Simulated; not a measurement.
# Gaps and forces of random alloy of the monolayer 2H MoS2-WS2 line, x = 0.64 (75 atoms) up the ladder of functionals

Aim: see how levels and forces of random alloy of the monolayer 2H MoS2-WS2 line, x = 0.64 (75 atoms) change from semilocal to hybrid functionals, and at what cost.

Main program and level: unnamed code; Kohn-Sham DFT, PBE, PAW (set soft_2), plane waves.

This is a report of a sequence of runs, with most program output left out.

## 1. The structure

The cell holds 75 atoms: 9 Mo, 50 S and 16 W. Cell: a = 15.900 Å, b = 15.900 Å, c = 18.500 Å, α = 90.0°, β = 90.0°, γ = 120.0°. It derives from MoS2 (monolayer 2H MoS2-WS2) and WS2, repeated 5×5×1. Monolayer 2H MoS2-WS2: 75 atoms, 16 of 25 Mo sites given to W at random, cell and internal coordinates interpolated linearly between the end members (Vegard's rule); not relaxed, displaced by a Gaussian of 0.02 Å. Lattice constants are starting values near those of PBE. Vacuum lies along c.

What the set-up can't give: The host structure and its lattice constant were typed by rule, without a check against the phase diagram. Sampling is at Γ alone, for a cell whose shortest periodic width is 14 Å. The levels lack spin–orbit coupling, which is large for the heavy elements here.

## 2. Plane-wave single point

This run is the reference for what follows, at a cutoff of 420 eV.

File input.yaml:

```yaml
crystal:
  lattice:
    - [15.9, 0.0, 0.0]
    - [-7.95, 13.7698, 0.0]
    - [0.0, 0.0, 18.5]
  atoms:
    - { symbol: Mo, position: [0.0016, 0.99911, 0.49943] }
    - { symbol: S, position: [0.13261, 0.06792, 0.58228] }
    - { symbol: S, position: [0.13498, 0.06556, 0.41558] }
    - { symbol: W, position: [0.00075, 0.20212, 0.49777] }
    - { symbol: S, position: [0.13265, 0.26611, 0.58599] }
    - { symbol: S, position: [0.13182, 0.26642, 0.41429] }
    - { symbol: W, position: [0.00048, 0.40085, 0.49881] }
    - { symbol: S, position: [0.13543, 0.46798, 0.58531] }
[... 63 atom lines left out ...]
    - { symbol: S, position: [0.9317, 0.66487, 0.41618] }
    - { symbol: W, position: [0.80047, 0.79937, 0.50152] }
    - { symbol: S, position: [0.93467, 0.86902, 0.58531] }
    - { symbol: S, position: [0.93537, 0.86683, 0.41392] }
kpoints:
  mp_grid: { grid: [1, 1, 1] }
hamiltonian:
  xc: pbe
scf:
  occupations: { method: fixed }
output:
  forces: true
  populations: true
  dos:
    method: { smearing: { sigma: 0.08 } }
    de: 0.1
    projected: { site_lists: { Mo: [Mo], S: [S], W: [W] } }
  eigenvalues: true
  write_density: true
  write_potential: true
  volumetric_format: npy
```

Command:

```sh
> dft run input.yaml --threads 8 --pin off --max-ram 15872MiB --backend cpu --events-out ev --progress --plain --runs-dir out
```

Elapsed: 31 s, on 8 threads of AMD EPYC 7B13 (Zen 3), shared host; peak memory 4.9 GiB.

Read from the output:

```
free energy                                      : -255927.7704 eV
free energy per atom                             : -3412.3703 eV/atom
SCF cycles                                       : 13
r.m.s. force component                           : 0.3893 eV/Å
longest force                                    : 1.568 eV/Å
Fermi energy                                     : -0.3725 eV
gap (highest filled to lowest empty level) : 1.979 eV
potential in mid-vacuum, over the Fermi level    : 5.83 eV
potential 4.5 Å over the upper face              : 5.83 eV
potential 4.5 Å under the lower face             : 5.829 eV
spilling of the projection                       : 0.008644
```

The r.m.s. force component of 0.39 eV/Å sets the scale for the differences below.

## 3. Functional HSE06

HSE06 mixes in a quarter of exact exchange at short range, which counters self-interaction, at a higher cost.

This step: Kohn-Sham DFT, HSE06, PAW (set soft_2), plane waves.

input.yaml: that of step 2 with these lines changed.

```diff
@@ -10,3 +10,3 @@
 hamiltonian:
-  xc: pbe
+  xc: hse06
 scf:
@@ -21,4 +21 @@
   eigenvalues: true
-  write_density: true
-  write_potential: true
-  volumetric_format: npy
```

The job ended after 7.3 min (8 threads; peak memory 11 GiB).

Forces differ from the reference by 242 meV/Å r.m.s., 62 % of their size; the gap by +0.61 eV. It took 7.3 min and 30 cycles; the reference's time can't be set against it, since the two runs asked for unlike analyses.

The run gave:

```
free energy                                      : -255987.0475 eV
free energy per atom                             : -3413.1606 eV/atom
SCF cycles                                       : 30
r.m.s. force component                           : 0.4721 eV/Å
longest force                                    : 1.669 eV/Å
Fermi energy                                     : -0.8074 eV
gap (highest filled to lowest empty level) : 2.589 eV
spilling of the projection                       : 0.009344
```

Length of the force by element:

| element | coordination | atoms | mean length of the force (eV/Å) | spread | least | most |
| --- | --- | --- | --- | --- | --- | --- |
| Mo | all | 9 | 0.786 | 0.280 | 0.384 | 1.23 |
| S | all | 50 | 0.67 | 0.282 | 0.0991 | 1.30 |
| W | all | 16 | 1.01 | 0.279 | 0.599 | 1.67 |

Löwdin charges by element (they lack the spilled electrons, 0.081 e an atom on average):

| element | coordination | atoms | mean charge (e) | spread | least | most |
| --- | --- | --- | --- | --- | --- | --- |
| Mo | all | 9 | 0.337 | 0.0091 | 0.325 | 0.351 |
| S | all | 50 | -0.119 | 0.0155 | -0.156 | -0.0773 |
| W | all | 16 | 0.561 | 0.0091 | 0.547 | 0.578 |

Density of states as counts of states in windows of 1 eV (from the Fermi level), total and the larger projections:

| from (eV) | to (eV) | total | S p | W d | Mo d | S s |
| --- | --- | --- | --- | --- | --- | --- |
| -18 | -17 | 0.0 | 0.0 | 0.0 | 0.0 | 0.0 |
| -17 | -16 | 1.8 | 0.0 | 0.0 | 0.0 | 1.0 |
| -16 | -15 | 12.2 | 0.5 | 0.1 | 0.1 | 7.5 |
| -15 | -14 | 36.3 | 1.4 | 1.6 | 0.8 | 29.2 |
| -14 | -13 | 49.7 | 0.9 | 5.2 | 2.9 | 40.0 |
| -13 | -7 | 0.0 | 0.0 | 0.0 | 0.0 | 0.0 |
| -7 | -6 | 38.5 | 23.5 | 6.5 | 3.3 | 1.6 |
| -6 | -5 | 35.7 | 22.9 | 7.0 | 3.7 | 0.9 |
| -5 | -4 | 60.2 | 34.7 | 11.3 | 6.5 | 4.2 |
| -4 | -3 | 63.2 | 42.3 | 11.4 | 6.8 | 1.1 |
| -3 | -2 | 62.4 | 41.4 | 11.2 | 7.1 | 1.4 |
| -2 | -1 | 51.8 | 37.3 | 7.1 | 4.7 | 0.6 |
| -1 | 0 | 37.0 | 9.5 | 15.8 | 10.0 | 0.6 |
| 0 | 1 | 1.3 | 0.4 | 0.5 | 0.3 | 0.0 |
| 1 | 2 | 0.0 | 0.0 | 0.0 | 0.0 | 0.0 |
| 2 | 3 | 29.8 | 9.2 | 8.5 | 9.8 | 0.3 |
| 3 | 4 | 82.3 | 25.4 | 32.9 | 17.7 | 1.7 |

The curve was stored every 0.10 eV, coarse against its broadening of 0.08 eV, so these counts are rough.

With fixed occupations the program's Fermi level is the highest filled level; weight inside the gap is the broadening of levels at its edges.

The stored curve holds about 450 of the 650 electrons; the rest, give or take the few that broadening carries across the Fermi level, lie in deeper levels below its range.

The levels nearest the highest filled one (over half full), pooled over k-points and spins:

| level less the highest filled one (eV) | occupation |
| --- | --- |
| -0.294 | 2 |
| -0.282 | 2 |
| -0.248 | 2 |
| -0.238 | 2 |
| -0.213 | 2 |
| 0 | 2 |
| 2.59 | 0 |
| 2.65 | 0 |
| 2.67 | 0 |
| 2.67 | 0 |
| 2.69 | 0 |
| 2.72 | 0 |

## 4. Functional r2SCAN (500 eV)

The meta-GGA r2SCAN uses the kinetic energy density as well as the density and its gradient. Besides, the cutoff goes from 420 to 500 eV.

This step: Kohn-Sham DFT, r2SCAN, PAW (set soft_2), plane waves.

input.yaml: that of step 3 with these lines changed.

```diff
@@ -10,3 +10,3 @@
 hamiltonian:
-  xc: hse06
+  xc: r2scan
 scf:
```

It took 76 s on 8 threads; peak memory 11 GiB.

Forces differ from the reference by 126 meV/Å r.m.s., 32 % of their size; the gap by +0.13 eV. It took 76 s and 14 cycles; the reference's time can't be set against it, since the two runs asked for unlike analyses.

## 5. Functional LDA

LDA has no gradient correction and tends to overbind.

This step: Kohn-Sham DFT, LDA, PAW (set soft_2), plane waves.

input.yaml: that of step 4 with these lines changed.

```diff
@@ -10,3 +10,3 @@
 hamiltonian:
-  xc: r2scan
+  xc: lda
 scf:
```

Elapsed: 29 s, on 8 threads; peak memory 4.4 GiB.

Forces differ from the reference by 301 meV/Å r.m.s., 77 % of their size; the gap by -0.014 eV.

## 6. Functional PBE0

PBE0 mixes in a quarter of exact exchange at all ranges.

This step: Kohn-Sham DFT, PBE0, PAW (set soft_2), plane waves.

input.yaml: that of step 5 with these lines changed.

```diff
@@ -10,3 +10,3 @@
 hamiltonian:
-  xc: lda
+  xc: pbe0
 scf:
```

Wall time 7.6 min (8 threads); peak memory 11 GiB; 58 min of CPU time.

Forces differ from the reference by 238 meV/Å r.m.s., 61 % of their size; the gap by +1.3 eV. It took 7.6 min and 26 cycles; the reference's time can't be set against it, since the two runs asked for unlike analyses.

## 7. Functional PBEsol

PBEsol restores the gradient expansion of exchange for slowly varying densities and usually gives shorter bonds in solids than PBE.

This step: Kohn-Sham DFT, PBEsol, PAW (set soft_2), plane waves.

input.yaml: that of step 6 with these lines changed.

```diff
@@ -10,3 +10,3 @@
 hamiltonian:
-  xc: pbe0
+  xc: pbesol
 scf:
```

Run time: 28 s. Hardware: 8 threads; peak memory 4.8 GiB.

Forces differ from the reference by 177 meV/Å r.m.s., 45 % of their size.

## 8. Other settings

The meta-GGA r2SCAN uses the kinetic energy density as well as the density and its gradient. Changed here: hamiltonian.hubbard.double_counting = "fll", hamiltonian.hubbard.sites = [{"species": "Mo", "l": "d", "u_eff": 4.0}], hamiltonian.xc = "r2scan" and scf.mixing.preconditioner = "kerker_dos".

This step: Kohn-Sham DFT, r2SCAN+U, PAW (set soft_2), plane waves.

input.yaml: that of step 7 with these lines changed.

```diff
@@ -10,5 +10,7 @@
 hamiltonian:
-  xc: pbesol
+  xc: r2scan
+  hubbard: { sites: [{ species: Mo, l: d, u_eff: 4.0 }], double_counting: fll }
 scf:
   occupations: { method: fixed }
+  mixing: { preconditioner: kerker_dos }
 output:
```

Wall time 2.2 min (8 threads); peak memory 11 GiB.

Forces differ from the reference by 142 meV/Å r.m.s., 36 % of their size; the gap by +0.13 eV. It took 2.2 min and 35 cycles; the reference's time can't be set against it, since the two runs asked for unlike analyses.

## 9. Cost against change

Each row is set against the plane-wave reference (Kohn-Sham DFT, PBE, PAW (set soft_2), plane waves; r.m.s. force component 0.389 eV/Å). Times are for 8 threads of AMD EPYC 7B13 (Zen 3), shared host. The reference's time includes grids, which some other runs skip.

| run | Δ force, r.m.s. (meV/Å) | share of r.m.s. force (%) | Δ gap (eV) | cycles | time | host memory (GiB) |
| --- | --- | --- | --- | --- | --- | --- |
| reference | - | - | - | 13 | 31 s | 4.9 |
| functional HSE06 | 242 | 62.1 | 0.610 | 30 | 7.3 min | 11 |
| functional r2SCAN (500 eV) | 126 | 32.3 | 0.125 | 14 | 76 s | 11 |
| functional LDA | 301 | 77.2 | -0.0136 | 14 | 29 s | 4.4 |
| functional PBE0 | 238 | 61.2 | 1.31 | 26 | 7.6 min | 11 |
| functional PBEsol | 177 | 45.5 | -0.004 | 14 | 28 s | 4.8 |
| hamiltonian.hubbard.double_counting = "fll", hamiltonian.hubbard.sites = [{"species": "Mo", "l": "d", "u_eff": 4.0}], hamiltonian.xc = "r2scan" and scf.mixing.preconditioner = "kerker_dos" | 142 | 36.4 | 0.132 | 35 | 2.2 min | 11 |

## 10. What the reference run shows

With the settings judged, the reference run is read for its physics.

Length of the force by element:

| element | coordination | atoms | mean length of the force (eV/Å) | spread | least | most |
| --- | --- | --- | --- | --- | --- | --- |
| Mo | all | 9 | 0.745 | 0.259 | 0.371 | 1.14 |
| S | all | 50 | 0.463 | 0.198 | 0.159 | 1.05 |
| W | all | 16 | 0.960 | 0.261 | 0.584 | 1.57 |

Löwdin charges by element (they lack the spilled electrons, 0.075 e an atom on average):

| element | coordination | atoms | mean charge (e) | spread | least | most |
| --- | --- | --- | --- | --- | --- | --- |
| Mo | all | 9 | 0.286 | 0.0086 | 0.274 | 0.299 |
| S | all | 50 | -0.0993 | 0.0152 | -0.135 | -0.0591 |
| W | all | 16 | 0.501 | 0.0082 | 0.488 | 0.516 |

States in the cell by windows of 1 eV, zero at the Fermi level; the larger projections on atomic orbitals stand beside the total:

| from (eV) | to (eV) | total | S p | W d | Mo d | S s |
| --- | --- | --- | --- | --- | --- | --- |
| -14 | -13 | 16.4 | 0.7 | 0.3 | 0.1 | 11.2 |
| -13 | -12 | 78.7 | 2.0 | 6.5 | 3.5 | 63.7 |
| -12 | -11 | 0.3 | 0.0 | 0.0 | 0.0 | 0.2 |
| -11 | -7 | 0.0 | 0.0 | 0.0 | 0.0 | 0.0 |
| -7 | -6 | 6.5 | 3.8 | 1.1 | 0.6 | 0.4 |
| -6 | -5 | 55.5 | 33.2 | 11.2 | 5.7 | 1.5 |
| -5 | -4 | 59.4 | 36.9 | 10.2 | 5.7 | 3.9 |
| -4 | -3 | 65.2 | 41.2 | 12.5 | 7.6 | 1.8 |
| -3 | -2 | 62.3 | 38.7 | 12.9 | 8.0 | 1.2 |
| -2 | -1 | 58.6 | 45.3 | 6.1 | 4.3 | 1.1 |
| -1 | 0 | 42.1 | 11.5 | 17.6 | 11.0 | 0.6 |
| 0 | 1 | 0.5 | 0.2 | 0.2 | 0.1 | 0.0 |
| 1 | 2 | 5.3 | 1.8 | 1.0 | 2.1 | 0.1 |
| 2 | 3 | 94.7 | 29.2 | 35.2 | 23.8 | 1.5 |

The curve was stored every 0.10 eV, coarse against its broadening of 0.08 eV, so these counts are rough.

With fixed occupations the program's Fermi level is the highest filled level; weight inside the gap is the broadening of levels at its edges.

Between -26 and -14 eV lie 5 more states.

The stored curve holds about 450 of the 650 electrons; the rest, give or take the few that broadening carries across the Fermi level, lie in deeper levels below its range.

The levels nearest the highest filled one (over half full), pooled over k-points and spins:

| level less the highest filled one (eV) | occupation |
| --- | --- |
| -0.270 | 2 |
| -0.257 | 2 |
| -0.229 | 2 |
| -0.225 | 2 |
| -0.200 | 2 |
| 0 | 2 |
| 1.98 | 0 |
| 2.03 | 0 |
| 2.06 | 0 |
| 2.06 | 0 |
| 2.08 | 0 |
| 2.11 | 0 |

Planar average of the electrostatic potential energy along the normal, with the Fermi level as zero, after a running mean with a triangular window 4 Å wide at its base:

| height (Å) | potential energy (eV) |
| --- | --- |
| 0.0 | 5.83 |
| 0.6 | 5.83 |
| 1.0 | 5.83 |
| 1.6 | 5.83 |
| 2.1 | 5.83 |
| 2.7 | 5.83 |
| 3.1 | 5.83 |
| 3.7 | 5.83 |
| 4.1 | 5.82 |
| 4.7 | 5.75 |
| 5.2 | 5.53 |
| 5.8 | 4.48 |
| 6.4 | 2.37 |
| 6.8 | 0.16 |
| 7.4 | -3.57 |
| 7.8 | -6.36 |
| 8.4 | -9.23 |
| 8.9 | -10.70 |
| 9.5 | -10.99 |
| 9.9 | -9.82 |
| 10.5 | -7.21 |
| 11.0 | -4.57 |
| 11.5 | -0.73 |
| 12.0 | 1.68 |
| 12.6 | 4.03 |
| 13.2 | 5.36 |
| 13.6 | 5.71 |
| 14.2 | 5.81 |
| 14.7 | 5.83 |
| 15.2 | 5.83 |
| 15.7 | 5.83 |
| 16.3 | 5.83 |
| 16.7 | 5.83 |
| 17.3 | 5.83 |
| 17.8 | 5.83 |
| 18.4 | 5.83 |

Valence density in the ca plane at fractional y = 0.000, with atoms of Mo and W within 0.2 Å of it. It is the smooth field of the valence electrons, not physical close to the nuclei.

Ten steps, logarithmic in the rise over the least value, from '0' (0.0 e/Å³) to '9' (6.4 e/Å³), each cell a mean:
```
00000000000000001234699853210000000000000000
00000000000000012344444444431000000000000000
00000000000000012444433344432000000000000000
00000000000000001234577643321000000000000000
00000000000000000124799863210000000000000000
00000000000000001234688753211000000000000000
00000000000000012344444444431000000000000000
00000000000000012344433344431000000000000000
00000000000000001234688743221000000000000000
00000000000000000124899853210000000000000000
00000000000000001234578643321000000000000000
00000000000000012444433344431000000000000000
00000000000000012344444444431000000000000000
00000000000000001234689753210000000000000000
00000000000000001124799853210000000000000000
00000000000000002344567544321000000000000000
00000000000000013454433344432000000000000000
00000000000000012344455444321000000000000000
00000000000000001224699853210000000000000000
00000000000000001224799863210000000000000000
00000000000000012344456544321000000000000000
00000000000000012444433344431000000000000000
00000000000000002344567544321000000000000000
00000000000000001124799853210000000000000000
```
Columns run along c (18.5 Å), rows up along a (15.9 Å). Atoms in or near the plane, at fractional coordinates: Mo at (0.50, 0.00), Mo at (0.50, 0.20), W at (0.50, 0.40), Mo at (0.50, 0.60), W at (0.50, 0.80).

(Part 1 of 2 ends here.)

[Logs are printed without paths, hosts, clocks, repeated set-up lines and the standing remarks that a program may print on its own settings, such as how far it seeks lower states.]

[Hosts, paths, dates, database ids (printed as entryN), source tags and the programs' standing remarks are cut or masked in the printed files.]
